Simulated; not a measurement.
# Simulated STM of Rh(100)-c(2x2)-N, hollow site, part 3 of 3

Wanted: filled- and empty-state images of Rh(100)-c(2x2)-N, hollow site.

Plane-wave DFT, PBE, built-in PAW (the session's first sound run).

So far, work function, upper face (eV): step 2 (relaxation) 5.43; step 3 (images and spectra) 5.44.

## Step 4: A changed input

Level of this step: plane-wave DFT, PBE, built-in PAW; Tersoff-Hamann images.

A run with a changed input: it repeats the earlier run that gave the images with kpoints.mp_grid.grid from [16, 16, 1] to [4, 4, 1]; its output block differs too.

Input file input.yaml:

```yaml
crystal:
  lattice:
    - [3.8, 0.0, 0.0]
    - [0.0, 3.8, 0.0]
    - [0.0, 0.0, 23.7527943769]
  atoms:
    - { symbol: Rh, position: [0.0, 0.5, 0.3578526326] }
    - { symbol: Rh, position: [0.5, 0.0, 0.3578526326] }
    - { symbol: Rh, position: [0.0, 0.0, 0.4378432211] }
    - { symbol: Rh, position: [0.5, 0.5, 0.4378432211] }
    - { symbol: Rh, position: [0.0, 0.5, 0.5170146636] }
    - { symbol: Rh, position: [0.5, 0.0, 0.5175013015] }
    - { symbol: Rh, position: [0.0, 0.0, 0.6033722755] }
    - { symbol: Rh, position: [0.5, 0.5, 0.6033722755] }
    - { symbol: "N", position: [0.5, 0.0, 0.6324420235] }
kpoints:
  mp_grid: { grid: [4, 4, 1] }
hamiltonian:
  xc: pbe
scf:
  occupations: { method: fermi_dirac, width: 0.05 }
  convergence: { dr2_threshold: 1.0e-09 }
  n_extra_bands: 20
efield:
  axis: 3
  dipole_correction: true
  ramp_position: 0.97
  ramp_width: 0.06
output:
  band_densities: [{ e_range: [-0.5, 0] }, { e_range: [0, 0.5] }]
  write_potential: true
  write_density: true
  volumetric_format: npy
```

Launch:

```console
> dft run input.yaml --threads 4 --pin off --max-ram 6144MiB --backend cpu --events-out ev --progress --plain --runs-dir out
```

Numbers of over 12 decimals in the logs are rounded to 6 here.

Output:

```text
[...]
Crystal: 9 atoms, lattice volume = 342.990 Å³
Basis set: ecut = 420 eV, 6703 PW (Γ)
Bands: 91, of which v1, the nominal top of the filled ones, is band 71 counted from 1 (70 counted from 0)
Symmetry: 8 space group operations
[...]
k-points: 6 of 16
[...]
SCF iter   1: F=—  HF=-51603.298872 eV  |F-HF|=—  |Δ(HF+E_count)|=         —  Δρ=1.09e-2  dr2=3.31e0  ethr=1.77e-3  p=-0.023 e·Å  D=-1.22e-2 V/Å  ΔV_dip=0.29 eV  dr2_dipole=9.76e-1  V_vac-E_F(+/−)=5.08/4.79 eV  ⟨swp⟩=8.2  Hψ=2532  notcnv=0  defer=20
[...]
SCF iter  13: F=-51603.224733 eV  HF=-51603.224733 eV  |F-HF|=5.75e-10  |Δ(HF+E_count)|=   2.89e-9  Δρ=4.34e-7  dr2=9.42e-10  ethr=1.00e-12  p=-0.025 e·Å  D=-1.34e-2 V/Å  ΔV_dip=0.32 eV  dr2_dipole=8.24e-12  V_vac-E_F(+/−)=5.42/5.10 eV  ⟨swp⟩=14.3  Hψ=2079  notcnv=0
SCF 1 converged in 13 iterations: F = -51603.224733 eV  dr2 = 9.42e-10
[...]
SCF converged after 13 iterations
Free energy (F): -51603.224733 eV
[...]
Internal energy: -51603.109760 eV  (E = F + TS)
E sigma→0 (E₀):  -51603.167246 eV
Entropy (-TS):   -0.114973 eV (-12.775 meV/atom)
Fermi energy:    3.928284 eV
Dipole field:    D = -0.013435 V/Å  (p = -0.025466 e·Å, saw-weighted, corrected)
Work function:   Φ+ = 5.4225 eV   Φ− = 5.1034 eV
[...]
--- Band table (eV; the first three rows and the last of 6) ---
  k-point 0: bands = [... 67 lower, 4.0409, 4.1139, 4.4115, 4.4115, 4.4699, 4.7941, 4.8112, 4.9565, ... 16 higher]
  k-point 1: bands = [... 67 lower, 3.5453, 3.7583, 3.8521, 3.9246, 4.0554, 4.0789, 4.2605, 4.3830, ... 16 higher]
  k-point 2: bands = [... 67 lower, 2.8918, 2.9637, 3.0223, 3.2301, 3.2765, 3.9509, 4.1934, 4.2676, ... 16 higher]
  k-point 5: bands = [... 67 lower, 3.4913, 3.6319, 4.0840, 4.1742, 4.2265, 4.2265, 4.2532, 5.1630, ... 16 higher]
--- Band densities, each state counted as filled ---
  window                                       electrons  max residual (eV)  cut levels
  e_range: [-0.5, 0]                            5.500000             3.1e-6           0
  e_range: [0, 0.5]                             8.250000             3.1e-5           0
```

Run time: 4.6 s. Hardware: 4 threads of Intel Xeon Platinum 8488C (Sapphire Rapids), shared host; peak memory 0.91 GiB; 17 s of CPU time.

```csv
quantity,this run,earlier run,difference
"work function, upper face (eV)",5.423,5.436,-0.014
"work function, lower face (eV)",5.103,5.023,0.081
dipole along the normal (e·Å),-0.02547,-0.03300,0.0075
decay constant at -0.5 V (Å⁻¹),1.579,1.529,0.050
"corrugation at -0.5 V, setpoint from 3.5 Å (Å)",0.4136,0.2575,0.16
decay constant at +0.5 V (Å⁻¹),1.368,1.399,-0.031
"corrugation at +0.5 V, setpoint from 3.5 Å (Å)",0.2090,0.4431,-0.23
```

What moves beyond 0.01 in its unit (for the dipole 0.5 % and 5e-5 e·Å, for corrugations under 0.1 Å a tenth of their size): dipole along the normal (+0.00754 e·Å), corrugation at +0.5 V, setpoint from 3.5 Å (-0.234 Å), corrugation at -0.5 V, setpoint from 3.5 Å (+0.156 Å), work function, lower face (+0.0806 eV) and decay constant at -0.5 V (+0.0502 Å⁻¹), among others.

The change shows in the results, which are not taken further.

## Step 5: A changed input: kpoints.mp_grid.shift = [0.5, 0.5, 0.0]

Another changed input: it repeats the earlier run that gave the images with kpoints.mp_grid.shift to [0.5, 0.5, 0.0]; its output block differs too.

Edit input.yaml of step 4 so:

```diff
@@ -16,3 +16,3 @@
 kpoints:
-  mp_grid: { grid: [4, 4, 1] }
+  mp_grid: { grid: [16, 16, 1], shift: [0.5, 0.5, 0.0] }
 hamiltonian:
```

Output:

```text
[...]
Crystal: 9 atoms, lattice volume = 342.990 Å³
Basis set: ecut = 420 eV, 6703 PW (Γ)
Bands: 91, of which v1, the nominal top of the filled ones, is band 71 counted from 1 (70 counted from 0)
Symmetry: 8 space group operations
[...]
k-points: 36 of 256
[...]
SCF iter   1: F=—  HF=-51603.286806 eV  |F-HF|=—  |Δ(HF+E_count)|=         —  Δρ=9.56e-3  dr2=2.33e0  ethr=1.77e-3  p=-0.023 e·Å  D=-1.22e-2 V/Å  ΔV_dip=0.29 eV  dr2_dipole=7.60e-1  V_vac-E_F(+/−)=5.10/4.81 eV  ⟨swp⟩=7.8  Hψ=14750  notcnv=0  defer=162
[...]
SCF iter  11: F=-51603.232333 eV  HF=-51603.232333 eV  |F-HF|=1.96e-10  |Δ(HF+E_count)|=   2.92e-9  Δρ=1.40e-7  dr2=8.96e-11  ethr=1.00e-12  p=-0.033 e·Å  D=-1.75e-2 V/Å  ΔV_dip=0.42 eV  dr2_dipole=1.87e-12  V_vac-E_F(+/−)=5.44/5.02 eV  ⟨swp⟩=14.6  Hψ=11920  notcnv=0
SCF 1 converged in 11 iterations: F = -51603.232333 eV  dr2 = 8.96e-11
[...]
SCF converged after 11 iterations
Free energy (F): -51603.232333 eV
[...]
Internal energy: -51603.128811 eV  (E = F + TS)
E sigma→0 (E₀):  -51603.180572 eV
Entropy (-TS):   -0.103522 eV (-11.502 meV/atom)
Fermi energy:    3.933040 eV
Dipole field:    D = -0.017481 V/Å  (p = -0.033135 e·Å, saw-weighted, corrected)
Work function:   Φ+ = 5.4389 eV   Φ− = 5.0237 eV
[...]
--- Band table (eV; the first three rows and the last of 36) ---
  k-point 0: bands = [... 67 lower, 4.0587, 4.1370, 4.3614, 4.4597, 4.4955, 4.7190, 4.8203, 4.8904, ... 16 higher]
  k-point 1: bands = [... 67 lower, 4.0008, 4.0975, 4.2239, 4.3650, 4.4318, 4.5713, 4.6672, 4.7463, ... 16 higher]
  k-point 2: bands = [... 67 lower, 3.9603, 4.0479, 4.0648, 4.1427, 4.4004, 4.4408, 4.5255, 4.5990, ... 16 higher]
  k-point 35: bands = [... 67 lower, 3.6254, 3.6303, 4.0350, 4.1812, 4.1950, 4.2892, 4.3260, 5.1331, ... 16 higher]
--- Band densities, each state counted as filled ---
  window                                       electrons  max residual (eV)  cut levels
  e_range: [-0.5, 0]                            6.187500             3.5e-6           0
  e_range: [0, 0.5]                             6.843750             4.4e-5           0
```

The job ended after 27 s (4 threads; peak memory 1.6 GiB).

This step gave:

```
energy at zero smearing        : -51603.1806 eV
work function, upper face      : 5.439 eV
work function, lower face      : 5.024 eV
dipole along the normal        : -0.03313 e·Å
decay constant at -0.5 V       : 1.530 Å⁻¹
decay constant at +0.5 V       : 1.396 Å⁻¹
step between the vacuum levels : 0.4152 eV
```

Tip height over the top atom over a1 and a2. Constant current at the density 1.452e-06 e/Å^3, sample bias -0.5 V.

Values in Å, 12 rows by 16 columns, each cell a mean:
```
3.44 3.45 3.49 3.53 3.58 3.62 3.66 3.68 3.68 3.67 3.65 3.61 3.56 3.51 3.47 3.45
3.42 3.44 3.46 3.51 3.55 3.59 3.63 3.65 3.65 3.64 3.61 3.58 3.53 3.49 3.45 3.43
3.40 3.41 3.43 3.47 3.51 3.54 3.57 3.59 3.60 3.59 3.56 3.53 3.49 3.45 3.42 3.40
3.37 3.38 3.40 3.42 3.45 3.48 3.51 3.53 3.53 3.52 3.50 3.47 3.44 3.41 3.39 3.37
3.35 3.36 3.37 3.39 3.41 3.44 3.46 3.47 3.47 3.47 3.45 3.43 3.40 3.38 3.36 3.35
3.34 3.35 3.36 3.38 3.40 3.41 3.43 3.44 3.45 3.44 3.43 3.41 3.39 3.37 3.35 3.35
3.35 3.35 3.36 3.38 3.40 3.42 3.44 3.45 3.45 3.45 3.43 3.41 3.39 3.37 3.36 3.35
3.36 3.37 3.38 3.40 3.43 3.45 3.48 3.49 3.49 3.49 3.47 3.44 3.42 3.39 3.37 3.36
3.38 3.39 3.41 3.44 3.48 3.51 3.54 3.56 3.56 3.55 3.53 3.50 3.46 3.43 3.40 3.39
3.41 3.42 3.45 3.49 3.53 3.57 3.60 3.62 3.62 3.61 3.59 3.55 3.51 3.47 3.43 3.41
3.43 3.45 3.47 3.52 3.57 3.61 3.65 3.66 3.67 3.66 3.63 3.59 3.55 3.50 3.46 3.44
3.44 3.46 3.49 3.54 3.59 3.63 3.67 3.69 3.69 3.68 3.65 3.61 3.57 3.52 3.48 3.45
```
Columns: a1 from 0 to 0.963; rows upwards: a2 from 0 to 0.963.

Tip height over the top atom over a1 and a2. Constant current at the density 1.318e-06 e/Å^3, sample bias +0.5 V.

Values in Å, 12 rows by 16 columns, each cell a mean:
```
3.46 3.47 3.50 3.54 3.58 3.62 3.66 3.67 3.68 3.67 3.64 3.61 3.56 3.52 3.49 3.47
3.44 3.45 3.47 3.51 3.55 3.59 3.62 3.64 3.65 3.64 3.61 3.58 3.53 3.49 3.46 3.44
3.40 3.41 3.43 3.46 3.50 3.54 3.57 3.59 3.60 3.59 3.56 3.53 3.49 3.45 3.42 3.40
3.35 3.36 3.38 3.42 3.45 3.49 3.52 3.53 3.54 3.53 3.51 3.47 3.44 3.40 3.37 3.36
3.32 3.33 3.35 3.38 3.41 3.44 3.47 3.49 3.49 3.48 3.46 3.43 3.40 3.36 3.34 3.32
3.30 3.31 3.33 3.36 3.39 3.42 3.45 3.46 3.47 3.46 3.44 3.41 3.38 3.35 3.32 3.31
3.31 3.32 3.34 3.36 3.40 3.43 3.45 3.47 3.47 3.47 3.44 3.42 3.38 3.35 3.33 3.31
3.33 3.34 3.36 3.39 3.43 3.46 3.49 3.50 3.51 3.50 3.48 3.45 3.41 3.38 3.35 3.34
3.37 3.38 3.40 3.44 3.48 3.51 3.54 3.56 3.56 3.55 3.53 3.50 3.46 3.42 3.39 3.38
3.41 3.43 3.45 3.49 3.53 3.57 3.60 3.62 3.62 3.61 3.59 3.55 3.51 3.47 3.44 3.42
3.45 3.46 3.48 3.53 3.57 3.61 3.64 3.66 3.66 3.65 3.63 3.59 3.55 3.51 3.47 3.45
3.47 3.48 3.50 3.54 3.59 3.63 3.66 3.68 3.68 3.67 3.65 3.61 3.57 3.52 3.49 3.47
```
Columns: a1 from 0 to 0.963; rows upwards: a2 from 0 to 0.963.

```csv
quantity,this run,earlier run,difference
"work function, upper face (eV)",5.439,5.436,0.0026
"work function, lower face (eV)",5.024,5.023,9.2e-4
dipole along the normal (e·Å),-0.03313,-0.03300,-1.3e-4
decay constant at -0.5 V (Å⁻¹),1.530,1.529,0.0013
"corrugation at -0.5 V, setpoint from 3.5 Å (Å)",0.3518,0.2575,0.094
decay constant at +0.5 V (Å⁻¹),1.396,1.399,-0.0030
"corrugation at +0.5 V, setpoint from 3.5 Å (Å)",0.3861,0.4431,-0.057
```

What moves beyond 0.01 in its unit (for the dipole 0.5 % and 5e-5 e·Å, for corrugations under 0.1 Å a tenth of their size): corrugation at -0.5 V, setpoint from 3.5 Å (+0.0942 Å) and corrugation at +0.5 V, setpoint from 3.5 Å (-0.057 Å).

## Step 6: Outcome

* work function: 5.44 eV
* filled states, sample bias -0.1 V, setpoint the mean density at 3.5 Å: corrugation 0.43 Å, highest over N
* filled states, sample bias -0.5 V, setpoint the mean density at 3.5 Å: corrugation 0.26 Å, highest over N
* filled states, sample bias -1 V, setpoint the mean density at 3.5 Å: corrugation 0.14 Å, highest over N
* empty states, sample bias +0.1 V, setpoint the mean density at 3.5 Å: corrugation 0.58 Å, highest over N
* empty states, sample bias +0.5 V, setpoint the mean density at 3.5 Å: corrugation 0.44 Å, highest over N
* empty states, sample bias +1 V, setpoint the mean density at 3.5 Å: corrugation 0.19 Å, highest over N

In words: The bright spots lie over N in the filled states and over N in the empty states, with corrugations from 0.14 to 0.58 Å. Between 3 and 5 Å the density falls as exp(−2κz) with κ from 1.33 to 1.53 Å⁻¹, so the current drops by a factor of 14 to 21 per ångström. Windows of 0.1 eV or less hold few states of the mesh, so their images are sensitive to sampling. The Tersoff-Hamann model takes an s-wave tip and leaves out forces between tip and sample. The in-plane cell was held at the value typed in, not relaxed. Spin-orbit coupling is left out, which matters for the bands of elements this heavy.

[Logs are printed without paths, hosts, clocks, repeated set-up lines and the standing remarks that a program may print on its own settings, such as how far it seeks lower states.]

[Hosts, paths, dates, database ids (printed as entryN), source tags and the programs' standing remarks are cut or masked in the printed files.]
